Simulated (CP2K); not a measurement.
# Inner-shell spectrum of chloropyrazine, part 2 of 3

Where do the core excitations of chloropyrazine lie (C K edge), and which settings decide that?

CP2K 2026.2; core excitations of chloropyrazine by linear-response TDDFT with core-valence separation.

So far. Step 2 (Geometry): The optimisation converged. Bond lengths (Å): Cl1–C2 1.746, C2–C3 1.404, C2–N7 1.325, C3–N4 1.337, N4–C5 1.345, C5–C6 1.394, C6–N7 1.346, C–H 1.091.

**4. GW2X correction, C K edge**

Level of this step: core excitations by linear-response TDDFT with core-valence separation, all-electron GAPW, PBEh(45%), GW2X correction of the core level (CP2K).

Changed: GW2X switched on. The orbitals of the earlier run with this functional and basis are copied in, so most of the SCF is skipped.

Contents of run.inp:

```
&GLOBAL
  PROJECT mol
  RUN_TYPE ENERGY
  PRINT_LEVEL LOW
  PREFERRED_DIAG_LIBRARY SCALAPACK
&END GLOBAL
&FORCE_EVAL
  &DFT
    BASIS_SET_FILE_NAME EMSL_BASIS_SETS
    POTENTIAL_FILE_NAME POTENTIAL
    AUTO_BASIS RI_XAS MEDIUM
    CHARGE 0
    &MGRID
      CUTOFF 300
      REL_CUTOFF 50
      NGRIDS 5
    &END MGRID
    &QS
      METHOD GAPW
    &END QS
    &POISSON
      PERIODIC NONE
      PSOLVER WAVELET
    &END POISSON
    &SCF
      SCF_GUESS RESTART
      EPS_SCF 1.0E-07
      MAX_SCF 60
    &END SCF
    &XC
      &XC_FUNCTIONAL
        &HYB_GGA_XC_PBEH
          _BETA 0.45
        &END HYB_GGA_XC_PBEH
      &END XC_FUNCTIONAL
      &HF
        FRACTION 0.45
        &MEMORY
          MAX_MEMORY 4800
        &END MEMORY
      &END HF
    &END XC
    &XAS_TDP
      &DONOR_STATES
        DEFINE_EXCITED BY_INDEX
        ATOM_LIST 2 3 5 6
        STATE_TYPES 1s 1s 1s 1s
        N_SEARCH 11
        LOCALIZE
      &END DONOR_STATES
      TAMM_DANCOFF T
      N_EXCITED 30
      GRID C 150 200
      &KERNEL
        RI_REGION 3
        &XC_FUNCTIONAL
          &HYB_GGA_XC_PBEH
            _BETA 0.45
          &END HYB_GGA_XC_PBEH
        &END XC_FUNCTIONAL
        &EXACT_EXCHANGE
          FRACTION 0.45
        &END EXACT_EXCHANGE
      &END KERNEL
      &GW2X
      &END GW2X
    &END XAS_TDP
    &LOCALIZE
    &END LOCALIZE
  &END DFT
  &SUBSYS
    &CELL
      ABC 13 13 13
      PERIODIC NONE
    &END CELL
    &TOPOLOGY
      &CENTER_COORDINATES
      &END CENTER_COORDINATES
    &END TOPOLOGY
    &COORD
      Cl    2.569827   -1.552264   -0.094721
      C     1.062366   -0.671891   -0.044250
      C     1.087397    0.714444    0.179012
      N    -0.049002    1.416217    0.230248
      C    -1.193619    0.732692    0.051661
      C    -1.197735   -0.642918   -0.176186
      N    -0.057819   -1.356766   -0.220551
      H     2.028829    1.250526    0.311992
      H    -2.122638    1.304502    0.092787
      H    -2.127605   -1.194542   -0.329992
    &END COORD
    &KIND Cl
      BASIS_SET aug-pc-1
      POTENTIAL ALL
    &END KIND
    &KIND C
      BASIS_SET aug-pc-1
      POTENTIAL ALL
    &END KIND
    &KIND N
      BASIS_SET aug-pc-1
      POTENTIAL ALL
    &END KIND
    &KIND H
      BASIS_SET aug-pc-1
      POTENTIAL ALL
    &END KIND
  &END SUBSYS
&END FORCE_EVAL
```

Launch:

```sh
$ OMP_NUM_THREADS=2 cp2k.psmp -i run.inp -o run.out
```

Numbers of over 12 decimals in the logs are rounded to 6 here.

The program printed:

```text
 [... SCF ...]
 Total energy:                                              -723.460729
 [...]
  # Start of calculations for donor state of type 1s for atom   3 of kind C
    The following localized MO(s) have been associated with the donor state(s)
    based on the overlap with the components of a minimal STO basis:
                                             Spin   MO index     overlap(sum)
                                                1          5          0.99317
    The next best overlap for spin 1 is 0.00000 for MO with index    1
    Mulliken population analysis retricted to the associated MO(s) yields:
                                                  Spin  MO index     charge
                                                     1         5      0.993
    - GW2X correction for donor MO with spin  1 and MO index    5:
                             iteration                convergence (eV)
                                     1                       11.380543
                                     2                        2.311494
                                     3                        0.035699
                                     4                        0.000007
      Final GW2X shift for this donor MO (eV):   5.324135
    Calculations done:
    First singlet XAS excitation energy (eV):                286.686822
    Ionization potentials for XPS (GW2X):                    292.977661
  # Start of calculations for donor state of type 1s for atom   5 of kind C
    The following localized MO(s) have been associated with the donor state(s)
    based on the overlap with the components of a minimal STO basis:
                                             Spin   MO index     overlap(sum)
                                                1          7          0.99276
    The next best overlap for spin 1 is 0.00000 for MO with index    1
    Mulliken population analysis retricted to the associated MO(s) yields:
                                                  Spin  MO index     charge
                                                     1         7      0.993
    - GW2X correction for donor MO with spin  1 and MO index    7:
                             iteration                convergence (eV)
[...]
Final GW2X shift for this donor MO (eV):   5.433932
    Calculations done:
    First singlet XAS excitation energy (eV):                286.824276
    Ionization potentials for XPS (GW2X):                    292.892815
  # Computing the RI 3-center Exchange integrals for batch    2(/   2) of 2 atoms of kind: C
  # Start of calculations for donor state of type 1s for atom   2 of kind C
    The following localized MO(s) have been associated with the donor state(s)
    based on the overlap with the components of a minimal STO basis:
                                             Spin   MO index     overlap(sum)
                                                1          4          0.98889
    The next best overlap for spin 1 is 0.00000 for MO with index    1
    Mulliken population analysis retricted to the associated MO(s) yields:
                                                  Spin  MO index     charge
                                                     1         4      0.988
    - GW2X correction for donor MO with spin  1 and MO index    4:
                             iteration                convergence (eV)
[...]
Final GW2X shift for this donor MO (eV):   4.878487
    Calculations done:
    First singlet XAS excitation energy (eV):                287.606208
    Ionization potentials for XPS (GW2X):                    293.864709
  # Start of calculations for donor state of type 1s for atom   6 of kind C
    The following localized MO(s) have been associated with the donor state(s)
    based on the overlap with the components of a minimal STO basis:
                                             Spin   MO index     overlap(sum)
                                                1          6          0.99194
    The next best overlap for spin 1 is 0.00000 for MO with index    1
    Mulliken population analysis retricted to the associated MO(s) yields:
                                                  Spin  MO index     charge
                                                     1         6      0.992
    - GW2X correction for donor MO with spin  1 and MO index    6:
                             iteration                convergence (eV)
[...]
3                        0.034150
                                     4                        0.000007
      Final GW2X shift for this donor MO (eV):   5.438267
    Calculations done:
    First singlet XAS excitation energy (eV):                286.798073
    Ionization potentials for XPS (GW2X):                    293.058986
  !===========================================================================!
  !     End of TDDFPT driven X-rays absorption spectroscopy calculations      !
  !===========================================================================!
 ENERGY| Total FORCE_EVAL ( QS ) energy [hartree]           -721.513932
```

Run time: 39 s. Hardware: 2 threads of Arm Neoverse V2, shared host; peak memory 2.2 GiB.

The closing ENERGY line (-721.514 Ha) differs from the SCF total energy (-723.461 Ha); it is printed after the GW2X step and isn't used here.

Against PBEh(45%) in aug-pc-1, the leading lines move by +4.88 eV (C2, to 287.61), +5.33 eV (C3, to 286.69), +5.43 eV (C5, to 286.82) and +5.44 eV (C6, to 286.80).

| atom | GW2X shift (eV) | core ionisation energy (eV) | leading line (eV) | term value (eV) |
| --- | --- | --- | --- | --- |
| C2 | 4.88 | 293.86 | 287.61 | 6.25 |
| C3 | 5.32 | 292.98 | 286.69 | 6.29 |
| C5 | 5.43 | 292.89 | 286.82 | 6.07 |
| C6 | 5.44 | 293.06 | 286.80 | 6.26 |

**5. Another functional, C K edge**

Changed: functional from PBEh(45%) to PBE0.

Contents of run.inp:

```
&GLOBAL
  PROJECT mol
  RUN_TYPE ENERGY
  PRINT_LEVEL LOW
  PREFERRED_DIAG_LIBRARY SCALAPACK
&END GLOBAL
&FORCE_EVAL
  &DFT
    BASIS_SET_FILE_NAME EMSL_BASIS_SETS
    POTENTIAL_FILE_NAME POTENTIAL
    AUTO_BASIS RI_XAS MEDIUM
    CHARGE 0
    &MGRID
      CUTOFF 300
      REL_CUTOFF 50
      NGRIDS 5
    &END MGRID
    &QS
      METHOD GAPW
    &END QS
    &POISSON
      PERIODIC NONE
      PSOLVER WAVELET
    &END POISSON
    &SCF
      SCF_GUESS ATOMIC
      EPS_SCF 1.0E-07
      MAX_SCF 60
    &END SCF
    &XC
      &XC_FUNCTIONAL
        &HYB_GGA_XC_PBEH
        &END HYB_GGA_XC_PBEH
      &END XC_FUNCTIONAL
      &HF
        FRACTION 0.25
        &MEMORY
          MAX_MEMORY 4800
        &END MEMORY
      &END HF
    &END XC
    &XAS_TDP
      &DONOR_STATES
        DEFINE_EXCITED BY_INDEX
        ATOM_LIST 2 3 5 6
        STATE_TYPES 1s 1s 1s 1s
        N_SEARCH 11
        LOCALIZE
      &END DONOR_STATES
      TAMM_DANCOFF T
      N_EXCITED 30
      GRID C 150 200
      &KERNEL
        RI_REGION 3
        &XC_FUNCTIONAL
          &HYB_GGA_XC_PBEH
          &END HYB_GGA_XC_PBEH
        &END XC_FUNCTIONAL
        &EXACT_EXCHANGE
          FRACTION 0.25
        &END EXACT_EXCHANGE
      &END KERNEL
    &END XAS_TDP
    &LOCALIZE
    &END LOCALIZE
  &END DFT
  &SUBSYS
    &CELL
      ABC 13 13 13
      PERIODIC NONE
    &END CELL
    &TOPOLOGY
      &CENTER_COORDINATES
      &END CENTER_COORDINATES
    &END TOPOLOGY
    &COORD
      Cl    2.569827   -1.552264   -0.094721
      C     1.062366   -0.671891   -0.044250
      C     1.087397    0.714444    0.179012
      N    -0.049002    1.416217    0.230248
      C    -1.193619    0.732692    0.051661
      C    -1.197735   -0.642918   -0.176186
      N    -0.057819   -1.356766   -0.220551
      H     2.028829    1.250526    0.311992
      H    -2.122638    1.304502    0.092787
      H    -2.127605   -1.194542   -0.329992
    &END COORD
    &KIND Cl
      BASIS_SET aug-pc-1
      POTENTIAL ALL
    &END KIND
    &KIND C
      BASIS_SET aug-pc-1
      POTENTIAL ALL
    &END KIND
    &KIND N
      BASIS_SET aug-pc-1
      POTENTIAL ALL
    &END KIND
    &KIND H
      BASIS_SET aug-pc-1
      POTENTIAL ALL
    &END KIND
  &END SUBSYS
&END FORCE_EVAL
```

The program printed:

```text
 [... SCF ...]
 Total energy:                                              -723.429422
 [...]
  # Start of calculations for donor state of type 1s for atom   3 of kind C
    The following localized MO(s) have been associated with the donor state(s)
    based on the overlap with the components of a minimal STO basis:
                                             Spin   MO index     overlap(sum)
                                                1          5          0.99212
[...]
Mulliken population analysis retricted to the associated MO(s) yields:
                                                  Spin  MO index     charge
                                                     1         6      0.990
    Calculations done:
    First singlet XAS excitation energy (eV):                275.789885
  !===========================================================================!
  !     End of TDDFPT driven X-rays absorption spectroscopy calculations      !
  !===========================================================================!
 ENERGY| Total FORCE_EVAL ( QS ) energy [hartree]           -723.429422
```

Run time: 78 s. Hardware: 2 threads; peak memory 2.1 GiB; 2.3 min of CPU time.

Against PBEh(45%) in aug-pc-1, the leading lines move by -5.59 eV (C2, to 277.14), -5.58 eV (C3, to 275.78), -5.62 eV (C5, to 275.77) and -5.57 eV (C6, to 275.79); the strength of C2's goes from 0.0588 to 0.0358. The next line of C2 over the strength cut lies 0.78 eV higher, against 1.77.

**6. GW2X on another functional, C K edge**

Changed: functional from PBEh(45%) to PBE0 and GW2X switched on. The orbitals of the earlier run with this functional and basis are copied in, so most of the SCF is skipped.

Contents of run.inp:

```
&GLOBAL
  PROJECT mol
  RUN_TYPE ENERGY
  PRINT_LEVEL LOW
  PREFERRED_DIAG_LIBRARY SCALAPACK
&END GLOBAL
&FORCE_EVAL
  &DFT
    BASIS_SET_FILE_NAME EMSL_BASIS_SETS
    POTENTIAL_FILE_NAME POTENTIAL
    AUTO_BASIS RI_XAS MEDIUM
    CHARGE 0
    &MGRID
      CUTOFF 300
      REL_CUTOFF 50
      NGRIDS 5
    &END MGRID
    &QS
      METHOD GAPW
    &END QS
    &POISSON
      PERIODIC NONE
      PSOLVER WAVELET
    &END POISSON
    &SCF
      SCF_GUESS RESTART
      EPS_SCF 1.0E-07
      MAX_SCF 60
    &END SCF
    &XC
      &XC_FUNCTIONAL
        &HYB_GGA_XC_PBEH
        &END HYB_GGA_XC_PBEH
      &END XC_FUNCTIONAL
      &HF
        FRACTION 0.25
        &MEMORY
          MAX_MEMORY 4800
        &END MEMORY
      &END HF
    &END XC
    &XAS_TDP
      &DONOR_STATES
        DEFINE_EXCITED BY_INDEX
        ATOM_LIST 2 3 5 6
        STATE_TYPES 1s 1s 1s 1s
        N_SEARCH 11
        LOCALIZE
      &END DONOR_STATES
      TAMM_DANCOFF T
      N_EXCITED 30
      GRID C 150 200
      &KERNEL
        RI_REGION 3
        &XC_FUNCTIONAL
          &HYB_GGA_XC_PBEH
          &END HYB_GGA_XC_PBEH
        &END XC_FUNCTIONAL
        &EXACT_EXCHANGE
          FRACTION 0.25
        &END EXACT_EXCHANGE
      &END KERNEL
      &GW2X
      &END GW2X
    &END XAS_TDP
    &LOCALIZE
    &END LOCALIZE
  &END DFT
  &SUBSYS
    &CELL
      ABC 13 13 13
      PERIODIC NONE
    &END CELL
    &TOPOLOGY
      &CENTER_COORDINATES
      &END CENTER_COORDINATES
    &END TOPOLOGY
    &COORD
      Cl    2.569827   -1.552264   -0.094721
      C     1.062366   -0.671891   -0.044250
      C     1.087397    0.714444    0.179012
      N    -0.049002    1.416217    0.230248
      C    -1.193619    0.732692    0.051661
      C    -1.197735   -0.642918   -0.176186
      N    -0.057819   -1.356766   -0.220551
      H     2.028829    1.250526    0.311992
      H    -2.122638    1.304502    0.092787
      H    -2.127605   -1.194542   -0.329992
    &END COORD
    &KIND Cl
      BASIS_SET aug-pc-1
      POTENTIAL ALL
    &END KIND
    &KIND C
      BASIS_SET aug-pc-1
      POTENTIAL ALL
    &END KIND
    &KIND N
      BASIS_SET aug-pc-1
      POTENTIAL ALL
    &END KIND
    &KIND H
      BASIS_SET aug-pc-1
      POTENTIAL ALL
    &END KIND
  &END SUBSYS
&END FORCE_EVAL
```

The program printed:

```text
 [... SCF ...]
 Total energy:                                              -723.429422
 [...]
  # Start of calculations for donor state of type 1s for atom   3 of kind C
    The following localized MO(s) have been associated with the donor state(s)
    based on the overlap with the components of a minimal STO basis:
                                             Spin   MO index     overlap(sum)
                                                1          5          0.99212
[...]
4                        0.000007
      Final GW2X shift for this donor MO (eV):  12.605607
    Calculations done:
    First singlet XAS excitation energy (eV):                288.395491
    Ionization potentials for XPS (GW2X):                    292.805365
  !===========================================================================!
  !     End of TDDFPT driven X-rays absorption spectroscopy calculations      !
  !===========================================================================!
 ENERGY| Total FORCE_EVAL ( QS ) energy [hartree]           -721.499694
```

Run time: 36 s. Hardware: 2 threads; peak memory 2.2 GiB.

The closing ENERGY line (-721.500 Ha) differs from the SCF total energy (-723.429 Ha); it is printed after the GW2X step and isn't used here.

Against PBEh(45%) in aug-pc-1, the leading lines move by +6.48 eV (C2, to 289.21), +6.90 eV (C3, to 288.26), +6.98 eV (C5, to 288.37) and +7.03 eV (C6, to 288.39). The next line of C2 over the strength cut lies 0.78 eV higher, against 1.77.

| atom | GW2X shift (eV) | core ionisation energy (eV) | leading line (eV) | term value (eV) |
| --- | --- | --- | --- | --- |
| C2 | 12.06 | 293.57 | 289.21 | 4.36 |
| C3 | 12.49 | 292.71 | 288.26 | 4.45 |
| C5 | 12.60 | 292.63 | 288.37 | 4.26 |
| C6 | 12.61 | 292.81 | 288.39 | 4.42 |

**7. Another basis, C K edge**

Changed: basis from aug-pc-1 to pc-1.

Contents of run.inp:

```
&GLOBAL
  PROJECT mol
  RUN_TYPE ENERGY
  PRINT_LEVEL LOW
  PREFERRED_DIAG_LIBRARY SCALAPACK
&END GLOBAL
&FORCE_EVAL
  &DFT
    BASIS_SET_FILE_NAME EMSL_BASIS_SETS
    POTENTIAL_FILE_NAME POTENTIAL
    AUTO_BASIS RI_XAS MEDIUM
    CHARGE 0
    &MGRID
      CUTOFF 300
      REL_CUTOFF 50
      NGRIDS 5
    &END MGRID
    &QS
      METHOD GAPW
    &END QS
    &POISSON
      PERIODIC NONE
      PSOLVER WAVELET
    &END POISSON
    &SCF
      SCF_GUESS ATOMIC
      EPS_SCF 1.0E-07
      MAX_SCF 60
    &END SCF
    &XC
      &XC_FUNCTIONAL
        &HYB_GGA_XC_PBEH
          _BETA 0.45
        &END HYB_GGA_XC_PBEH
      &END XC_FUNCTIONAL
      &HF
        FRACTION 0.45
        &MEMORY
          MAX_MEMORY 4800
        &END MEMORY
      &END HF
    &END XC
    &XAS_TDP
      &DONOR_STATES
        DEFINE_EXCITED BY_INDEX
        ATOM_LIST 2 3 5 6
        STATE_TYPES 1s 1s 1s 1s
        N_SEARCH 11
        LOCALIZE
      &END DONOR_STATES
      TAMM_DANCOFF T
      N_EXCITED 30
      GRID C 150 200
      &KERNEL
        RI_REGION 3
        &XC_FUNCTIONAL
          &HYB_GGA_XC_PBEH
            _BETA 0.45
          &END HYB_GGA_XC_PBEH
        &END XC_FUNCTIONAL
        &EXACT_EXCHANGE
          FRACTION 0.45
        &END EXACT_EXCHANGE
      &END KERNEL
    &END XAS_TDP
    &LOCALIZE
    &END LOCALIZE
  &END DFT
  &SUBSYS
    &CELL
      ABC 13 13 13
      PERIODIC NONE
    &END CELL
    &TOPOLOGY
      &CENTER_COORDINATES
      &END CENTER_COORDINATES
    &END TOPOLOGY
    &COORD
      Cl    2.569827   -1.552264   -0.094721
      C     1.062366   -0.671891   -0.044250
      C     1.087397    0.714444    0.179012
      N    -0.049002    1.416217    0.230248
      C    -1.193619    0.732692    0.051661
      C    -1.197735   -0.642918   -0.176186
      N    -0.057819   -1.356766   -0.220551
      H     2.028829    1.250526    0.311992
      H    -2.122638    1.304502    0.092787
      H    -2.127605   -1.194542   -0.329992
    &END COORD
    &KIND Cl
      BASIS_SET pc-1
      POTENTIAL ALL
    &END KIND
    &KIND C
      BASIS_SET pc-1
      POTENTIAL ALL
    &END KIND
    &KIND N
      BASIS_SET pc-1
      POTENTIAL ALL
    &END KIND
    &KIND H
      BASIS_SET pc-1
      POTENTIAL ALL
    &END KIND
  &END SUBSYS
&END FORCE_EVAL
```

The program printed:

```text
 [... SCF ...]
 Total energy:                                              -723.436321
 [...]
  # Start of calculations for donor state of type 1s for atom   3 of kind C
    The following localized MO(s) have been associated with the donor state(s)
    based on the overlap with the components of a minimal STO basis:
                                             Spin   MO index     overlap(sum)
                                                1          5          0.99873
[...]
Mulliken population analysis retricted to the associated MO(s) yields:
                                                  Spin  MO index     charge
                                                     1         6      0.999
    Calculations done:
    First singlet XAS excitation energy (eV):                281.285221
  !===========================================================================!
  !     End of TDDFPT driven X-rays absorption spectroscopy calculations      !
  !===========================================================================!
 ENERGY| Total FORCE_EVAL ( QS ) energy [hartree]           -723.436321
```

The job ended after 45 s (2 threads; peak memory 1.3 GiB; 72 s of CPU time).

Against PBEh(45%) in aug-pc-1, the leading lines move by -0.11 eV (C2, to 282.62), -0.06 eV (C3, to 281.30), -0.08 eV (C5, to 281.31) and -0.07 eV (C6, to 281.29).

| atom | energy (eV) | states | strength, one atom |
| --- | --- | --- | --- |
| C2 (bonded to C, Cl and N) | 282.62 | 1 | 0.0603 |
|  | 284.39 | 1 | 0.0031 |
|  | 284.78 | 1 | 0.0589 |
|  | 289.46 | 1 | 0.0095 |
| C3 (bonded to C, N and H) | 281.30 | 1 | 0.0555 |
|  | 283.25 | 1 | 0.0033 |
|  | 285.77 | 1 | 0.0207 |
|  | 287.06 | 1 | 0.0078 |
| C5 (bonded to C, N and H) | 281.31 | 1 | 0.0561 |
|  | 282.88 | 1 | 0.0027 |
|  | 285.95 | 1 | 0.0248 |
|  | 287.30 | 1 | 0.0025 |
| C6 (bonded to C, N and H) | 281.29 | 1 | 0.0571 |
|  | 283.20 | 1 | 0.0027 |
|  | 286.06 | 1 | 0.0237 |
|  | 287.08 | 1 | 0.0125 |

[end of part 2 of 3]

[Banner, clock and machine lines of the logs are left out without a mark of their own.]

[Logs are printed without paths, hosts, clocks, repeated set-up lines and the standing remarks that a program may print on its own settings, such as how far it seeks lower states.]

[Hosts, paths, dates, database ids (printed as entryN), source tags and the programs' standing remarks are cut or masked in the printed files.]
